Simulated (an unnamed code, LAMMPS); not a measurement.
# How settings change the result for Na+ FSI- in dimethoxyethane and ethylene carbonate and a fluorinated ether (TTE) at 350 K (144 atoms), part 4 of 5

Aim: see how far forces, energy, pressure and gap of Na+ FSI- in dimethoxyethane and ethylene carbonate and a fluorinated ether (TTE) at 350 K (144 atoms) move when the settings change, and what each change costs. A setting counts as converged where the r.m.s. difference of forces stays under 1 % of the r.m.s. force.

unnamed code; Kohn-Sham DFT, PBE+D4, PAW (set soft_2), plane waves.

The cell: 36 F, 34 C, 22 O, 44 H, 2 N, 4 S and 2 Na. The network of contacts between molecules at the start is that of the classical potential that made the cell. The density was typed from a rule of thumb and may lie off the real one at this temperature. Sampling is at Γ alone, for a cell whose shortest periodic width is 12 Å.

So far. Step 9 (Functional HSE06+D4): Forces differ from the reference by 411 meV/Å r.m.s., 46 % of their size; the pressure by -3.4 GPa and the gap by +1.7 eV. It took 6.7 min and 20 cycles; the reference's time can't be set against it, since the two runs asked for unlike analyses. The program warns that the dispersion model switches parameters near this geometry, so part of the change in forces and pressure may be an artefact.

## Step 11: Spin polarised

Spin is switched on, but no starting moments are typed.

This step: Kohn-Sham DFT, PBE+D4, PAW (set soft_2), plane waves (unnamed code).

Input file input.yaml:

```yaml
crystal:
  lattice:
    - [12.40461, 0.0, 0.0]
    - [0.0, 12.40461, 0.0]
    - [0.0, 0.0, 12.40461]
  atoms:
    [... the 144 atom lines of step 3 ...]
kpoints:
  mp_grid: { grid: [1, 1, 1] }
hamiltonian:
  xc: pbe
  dispersion: d4
scf:
  occupations: { method: fixed }
  lower_state_search: "off"
output:
  forces: true
  stress: true
  populations: true
  dos:
    method: { smearing: { sigma: 0.15 } }
    de: 0.1
    projected: { site_lists: { C: [C], F: [F], H: [H], "N": ["N"], Na: [Na] } }
  eigenvalues: true
magnetization:
  spin_polarized: true
```

Launch:

```sh
$ dft run input.yaml --threads 8 --pin off --max-ram 15872MiB --backend cpu --events-out ev --progress --plain --runs-dir out
```

Numbers of over 12 decimals in the logs are rounded to 6 here.

Log:

```text
[...]
Crystal: 144 atoms, lattice volume = 1908.751 Å³
Basis set: ecut = 420 eV, 37385 PW (Γ), exchange–correlation on 180×180×180 points (8 copies of the dense FFT grid, shifted against one another)
Bands: 452, of which v1, the nominal top of the filled ones, is band 308 counted from 1 (307 counted from 0)
Symmetry: 1 space group operations
[...]
k-points: 1
[...]
SCF iter   1: F=—  HF=-58250.248662 eV  |F-HF|=—  |Δ(HF+E_count)|=         —  Δρ=6.56e-2 (↑6.56e-2 ↓6.56e-2)  dr2=3.23e2  dr2_m=0.00e0  M=0.000 μB ∫|m|=0.000 μB  β_m=0.30  ethr=3.10e-3  ⟨swp⟩=4.0  Hψ=1750  notcnv=0  defer=137
[...]
spin=Collinear: Resta preconditioning applied to the charge; magnetization (m = ρ↑ − ρ↓) channel mixes plain (no charge-response kernel on spin).
SCF iter   2: F=—  HF=-58172.023146 eV  |F-HF|=—  |Δ(HF+E_count)|=    7.82e1  Δρ=3.60e-2 (↑3.60e-2 ↓3.60e-2)  dr2=9.19e1  dr2_m=0.00e0  M=0.000 μB ∫|m|=0.000 μB  β_m=0.44  ethr=3.10e-3  ⟨swp⟩=2.0  Hψ=834  notcnv=0  defer=142
SCF iter   3: F=—  HF=-58139.722853 eV  |F-HF|=—  |Δ(HF+E_count)|=    3.23e1  Δρ=1.28e-2 (↑1.28e-2 ↓1.28e-2)  dr2=9.78e0  dr2_m=0.00e0  M=0.000 μB ∫|m|=0.000 μB  β_m=0.52  ethr=3.10e-3  ⟨swp⟩=2.0  Hψ=833  notcnv=0  defer=142
[...]
SCF iter  11: F=—  HF=-58136.493366 eV  |F-HF|=—  |Δ(HF+E_count)|=   1.39e-7  Δρ=2.57e-6 (↑2.57e-6 ↓2.57e-6)  dr2=3.34e-7  dr2_m=0.00e0  M=0.000 μB ∫|m|=0.000 μB  β_m=0.64  ethr=9.38e-10  ⟨swp⟩=2.0  Hψ=600  notcnv=0  defer=141
SCF iter  12: F=-58136.493366 eV  HF=-58136.493366 eV  |F-HF|=1.83e-8  |Δ(HF+E_count)|=   1.54e-7  Δρ=1.19e-6 (↑1.19e-6 ↓1.19e-6)  dr2=8.22e-8  dr2_m=0.00e0  M=0.000 μB ∫|m|=0.000 μB  ethr=1.62e-11  ⟨swp⟩=17.0  Hψ=3127  notcnv=0
[...]
SCF 1 converged in 12 iterations: F = -58136.493366 eV  dr2 = 8.22e-8
[...]
SCF converged after 12 iterations
Magnetization: 0.0000 μB (308.0000 up, 308.0000 down)
Absolute magnetization: 0.0000 μB (∫|ρ↑−ρ↓|)
[...]
Per-site moments (μB) at R_I (Å): [(0.0, 0.557967), (0.0, 0.455303), (0.0, 0.582498), (0.0, 0.563842), (0.0, 0.564753), (0.0, 0.563842), (0.0, 0.591507), (0.0, 0.443127), [...]
Free energy (F): -58136.493366 eV
[...]
Internal energy: -58136.493366 eV  (E = F + TS)
E sigma→0 (E₀):  -58136.493366 eV
Fermi energy:    -0.090137 eV
[...]
Σ components = -58136.493366   (vs F -58136.493366, Δ=0.00e0)
--- Forces (eV/Å), atoms counted from 1 ---
  atom   1  F     -0.88720157    -0.57195867    -0.15265765
  atom   2  C      1.05562893     0.72787518    -1.86978745
  atom   3  F     -1.32285385     0.54160123     1.09784269
  atom   4  C     -1.61938571    -0.74155510     1.57078743
[...]
atom 144  Na     0.63188963     1.06923945    -1.18033590
  max |Σ_I F_I| component: 1.43e-4 eV/Å
--- Stress (GPa, compression-positive) ---
        2.085964      -0.498400      -0.927722
       -0.498400       1.636812       0.390599
       -0.927722       0.390599       3.456127
  P = ⅓ Tr σ = 2.3930 GPa (23.930 kbar)
--- Band table (eV) ---
[...]
--- Löwdin populations: 144 sites ---
  site symbol       q [e]    m [muB]
     0      F      7.2346     0.0000
     1      C      3.5286     0.0000
     2      F      7.2504     0.0000
[...]
143     Na      8.2182     0.0000
  spilling = 0.012327 (of n_electrons = 616.000000)
```

It took 26 s on 8 threads of Arm Neoverse V1, shared host; peak memory 3.2 GiB.

The program notes that spin was on with no starting moments.

Keys that differ from the reference: magnetization.spin_polarized = true and scf.lower_state_search = "off".

Forces differ from the reference by 0.015 meV/Å r.m.s., 0.0017 % of their size. The run ended on the unpolarised solution; from a start without moments that doesn't show that none is preferred.

Read from the output:

```
free energy                                      : -58136.4934 eV
free energy per atom                             : -403.7256 eV/atom
SCF cycles                                       : 12
pressure                                         : 2.393 GPa
r.m.s. force component                           : 0.8909 eV/Å
longest force                                    : 4.483 eV/Å
Fermi energy                                     : -0.09014 eV
gap (highest filled to lowest empty level) : 4.276 eV
spilling of the projection                       : 0.01233
```

Length of the force by element:

```
element  coordination  atoms  mean length of the force (eV/Å)  spread  least   most
      C           all     34                             1.69   0.794  0.618   4.46
      F           all     36                             1.14   0.508  0.345   2.52
      H           all     44                            0.969   0.546  0.155   2.57
      N           all      2                            0.812   0.156  0.656  0.968
     Na           all      2                             1.27   0.442  0.830   1.71
      O           all     22                             1.41   0.709  0.575   3.23
      S           all      4                             3.64   0.563   2.94   4.48
```

Löwdin charges by element (they lack the spilled electrons, 0.053 e an atom on average):

```
element  coordination  atoms  mean charge (e)  spread   least    most
      C           all     34            0.259   0.363  -0.241   0.753
      F           all     36           -0.258   0.051  -0.408    -0.2
      H           all     44            0.206  0.0256   0.159   0.252
      N           all      2           -0.820  8.0e-4  -0.821  -0.819
     Na           all      2            0.777  0.0048   0.772   0.782
      O           all     22           -0.479   0.198  -0.758  -0.275
      S           all      4             2.41  0.0369    2.36    2.46
```

Density of states as counts of states in windows of 1 eV (from the Fermi level), total and the larger projections:

```
from (eV)  to (eV)  total up  total down   F p   C p  H s  C s
      -18      -16       0.0         0.0   0.0   0.0  0.0  0.0
      -16      -15       2.2         2.2   0.5   0.9  0.2  1.9
      -15      -14       4.1         4.1   1.0   1.6  0.6  3.4
      -14      -13       5.7         5.7   0.9   1.5  1.4  5.0
      -13      -12       5.9         5.9   2.2   1.6  0.7  2.4
      -12      -11       6.4         6.4   2.7   1.6  1.9  3.5
      -11      -10       9.4         9.4   6.5   2.5  2.0  3.2
      -10       -9      16.1        16.1  13.0   9.8  1.5  1.1
       -9       -8      21.5        21.5  20.8  11.1  2.3  0.9
       -8       -7      17.7        17.7  13.6   8.2  1.9  0.4
       -7       -6      17.8        17.8  10.7   9.4  3.5  0.5
       -6       -5      30.4        30.4  33.4  10.2  3.8  0.4
       -5       -4      39.6        39.6  58.2   6.8  3.7  0.7
       -4       -3      26.4        26.4  19.9   8.5  4.6  0.5
       -3       -2      19.6        19.6   8.2   5.9  2.8  0.3
       -2       -1      11.6        11.6   1.2   2.2  1.7  0.1
       -1        0       5.1         5.1   0.0   0.6  1.4  0.0
        0        1       0.5         0.5   0.0   0.1  0.2  0.0
        1        4       0.0         0.0   0.0   0.0  0.0  0.0
        4        5       9.8         9.8   1.7   6.8  1.6  0.7
```

With fixed occupations the program's Fermi level is the highest filled level; weight inside the gap is the broadening of levels at its edges.

Between -26 and -18 eV lie 99 more states.

The stored curve holds about 579 of the 616 electrons; the rest, give or take the few that broadening carries across the Fermi level, lie in deeper levels below its range.

Not all projections were asked for or kept, so they needn't add up to the total.

The levels nearest the highest filled one (over half full), pooled over k-points and spins:

```
level less the highest filled one (eV)  occupation
                                -0.359           1
                                -0.359           1
                                -0.332           1
                                -0.332           1
                                     0           1
                                     0           1
                                  4.28           0
                                  4.28           0
                                  4.36           0
                                  4.36           0
                                  4.39           0
                                  4.39           0
```

## Step 12: Cost against change

Each row is set against the plane-wave reference (Kohn-Sham DFT, PBE+D4, PAW (set soft_2), plane waves; r.m.s. force component 0.891 eV/Å). Energies are set beside the reference only for runs with its functional, potentials and electron count. The program adds a Pulay correction for the finite basis to its stress, so pressure follows the cutoff otherwise than in a code without one. Times are for 8 threads of Arm Neoverse V1, shared host. The reference's time includes grids, which some other runs skip.

```
                                 run  Δ force, r.m.s. (meV/Å)  share of r.m.s. force (%)  Δ energy (meV/atom)  Δ pressure (GPa)  Δ gap (eV)  cycles     time  host memory (GiB)
                           reference                        -                          -                    -                 -           -      11     26 s                2.8
            support functions medium                     5.49                      0.616                -5.66           -0.0215      1.0e-4      18  2.4 min                4.6
              functional revPBE+D4 ‡                      132                       14.9                    -              1.07      0.0932      11     25 s                2.8
                functional BLYP+D4 ‡                      191                       21.5                    -              1.07      0.0411      14     37 s                2.8
                       accuracy high                    0.008                     9.0e-4                    0                 0           0      14     32 s                2.9
                       cutoff 600 eV                     4.70                      0.527                -4.23           -0.0174       0.001      11     41 s                4.3
               functional HSE06+D4 ‡                      411                       46.1                    -             -3.44        1.71      20  6.7 min                6.6
norm-conserving potentials (1320 eV)                     33.8                       3.79                    -             0.121     -0.0204      17  2.3 min                 11
                    spin polarised §                    0.015                     0.0017                    0                 0           0      12     26 s                3.2
```

‡ The program warns that the dispersion model switches parameters near this geometry, so part of these differences may be an artefact. § No starting moments were typed, so this run doesn't test for magnetism.

## Step 13: The reference in detail

The comparisons rest on this run, so its electronic structure is set out here.

Length of the force by element:

(Unchanged from step 11.)

Intrinsic-atomic-orbital charges by element:

```
element  coordination  atoms  mean charge (e)  spread   least    most
      C           all     34            0.187   0.369  -0.322   0.695
      F           all     36           -0.305  0.0648  -0.492  -0.247
      H           all     44            0.188  0.0238   0.144   0.233
      N           all      2            -1.02  0.0027   -1.02   -1.02
     Na           all      2            0.776   0.005   0.771   0.781
      O           all     22           -0.570   0.242  -0.908  -0.336
      S           all      4             2.35  0.0374    2.31    2.40
```

Density of states as counts of states in windows of 1 eV (from the Fermi level), total and the larger projections:

```
from (eV)  to (eV)  total   F p   C p  H s
      -10       -9   32.2  13.0   9.8  1.5
       -9       -8   43.1  20.8  11.1  2.3
       -8       -7   35.4  13.6   8.2  1.9
       -7       -6   35.6  10.7   9.4  3.5
       -6       -5   60.8  33.4  10.2  3.8
       -5       -4   79.2  58.2   6.8  3.7
       -4       -3   52.8  19.9   8.5  4.6
       -3       -2   39.3   8.2   5.9  2.8
       -2       -1   23.2   1.2   2.2  1.7
       -1        0   10.1   0.0   0.6  1.4
        0        1    0.9   0.0   0.1  0.2
        1        4    0.0   0.0   0.0  0.0
        4        5   19.5   1.7   6.8  1.6
```

With fixed occupations the program's Fermi level is the highest filled level; weight inside the gap is the broadening of levels at its edges.

Between -26 and -10 eV lie 166 more states.

The stored curve holds about 579 of the 616 electrons; the rest, give or take the few that broadening carries across the Fermi level, lie in deeper levels below its range.

Not all projections were asked for or kept, so they needn't add up to the total.

The levels nearest the highest filled one (over half full), pooled over k-points and spins:

```
level less the highest filled one (eV)  occupation
                                -0.960           2
                                -0.827           2
                                -0.764           2
                                -0.359           2
                                -0.332           2
                                     0           2
                                  4.28           0
                                  4.36           0
                                  4.39           0
                                  4.44           0
                                  4.53           0
                                  4.72           0
```

Valence density in the ac plane at fractional y = 0.129, with atoms of C and O and N and S and F within 0.2 Å of it. It is the smooth field of the valence electrons, not physical close to the nuclei.

Values in units of 1e0 e/Å³, 13 rows by 16 columns, each cell a mean:
```
0.2 1.5 1.0 1.2 1.6 1.3 0.7 0.6 0.1 0.2 1.2 1.4 0.6 1.4 0.5 0.0
0.0 0.2 0.7 0.6 0.2 0.4 0.6 0.2 0.0 0.0 0.2 0.9 1.0 1.4 1.4 0.4
0.0 0.0 0.1 0.1 0.0 0.0 0.0 0.0 0.0 0.0 0.0 0.1 0.1 0.3 1.1 0.4
0.0 0.1 0.1 0.0 0.0 0.0 0.0 0.1 0.2 0.4 0.3 0.0 0.0 0.0 0.1 0.0
0.1 2.3 3.4 0.4 0.1 0.0 0.0 0.1 0.6 1.1 0.3 0.0 0.0 0.2 0.8 0.2
0.1 1.0 1.8 0.7 0.2 0.0 0.0 0.2 0.5 0.8 0.3 0.1 0.0 0.5 1.8 0.4
0.0 0.1 0.2 1.1 1.1 0.1 0.1 0.9 1.1 0.2 0.1 0.0 0.0 0.1 0.2 0.1
0.9 1.6 0.5 0.7 0.6 0.1 0.0 0.1 0.1 0.0 0.0 0.0 0.0 0.0 0.0 0.1
1.7 3.1 0.5 0.7 0.4 0.0 0.0 0.0 0.0 0.3 0.2 0.0 0.0 0.0 0.0 0.1
0.1 0.1 0.2 2.0 1.0 0.0 0.0 0.0 0.1 1.9 1.1 0.0 0.0 0.0 0.0 0.0
0.0 0.0 0.0 0.1 0.1 0.0 0.0 0.0 0.0 0.2 0.1 0.0 0.1 0.0 0.0 0.0
0.0 0.2 0.1 0.1 0.2 0.1 0.3 2.0 0.4 0.0 0.0 0.3 1.0 0.3 0.0 0.0
0.8 6.8 1.3 0.9 2.7 1.0 1.3 6.5 1.1 0.2 0.8 1.4 1.4 0.7 0.2 0.0
```
Columns run along a (12.4 Å), rows up along c (12.4 Å). Atoms in or near the plane, at fractional coordinates: C at (0.84, 0.90), C at (0.68, 0.98), O at (0.12, 0.62), O at (0.07, 0.36), N at (0.27, 0.01), S at (0.18, 0.93), F at (0.09, 0.02), S at (0.38, 0.95), F at (0.46, 0.05).

(Continued in part 5 of 5.)

[Logs are printed without paths, hosts, clocks, repeated set-up lines and the standing remarks that a program may print on its own settings, such as how far it seeks lower states.]

[Hosts, paths, dates, database ids (printed as entryN), source tags and the programs' standing remarks are cut or masked in the printed files.]
